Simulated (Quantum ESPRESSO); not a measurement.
# Energy and gap at +3 % biaxial strain: 2H-MoOS, 1 layer

**Set-up.** Quantum ESPRESSO 7.5 driven by ASE, PBE, GBRV ultrasoft, ESM (bc1); atomic heights clamped; cell area 7.795 Å² at zero strain.

| strain (%) | energy (meV a cell) | gap on the mesh (eV) |
| --- | --- | --- |
| −3 | 123.38 | 1.533 |
| −1.5 | 29.08 | 1.300 |
| 0 | 0.00 | 1.087 |
| +1.5 | 28.58 | 0.893 |

**Question.** What are energy and gap at +3 %, and how stiff is the sheet?

By hand: About zero, E'' = (29.08 + 28.58 − 2 × 0.00)/1.5² = 25.63 meV per %² and E' = (28.58 − 29.08)/3 = −0.17 meV per %. With E = A K ε², where K = (C11 + C22)/2 + C12 (C11 + C12 for a hexagonal sheet), K = 25.63 × 10/(2 × 7.795) × 16.02 = 263 N/m. The parabola gives E(+3 %) = 0.00 + 3 × (−0.17) + 4.5 × 25.63 = 114.8 meV. Continuing the last slope, the gap is 2 × 0.893 − 1.087 = 0.699 eV.

**Check.** E = 107.9 meV and the gap 0.719 eV. The parabola misses by +6.9 meV, too high, since bonds soften under tension. The gap's line misses by −0.020 eV.

**Limits.** Clamped heights stiffen sheets with several planes. Semilocal gap, no spin-orbit coupling.

Run time: 5.1 min on 2 MPI ranks of Arm Neoverse V2, shared host (Quantum ESPRESSO, whole script of 5 runs, PBE, MoSO, k-mesh 18×18×1, cutoff 40 Ry).
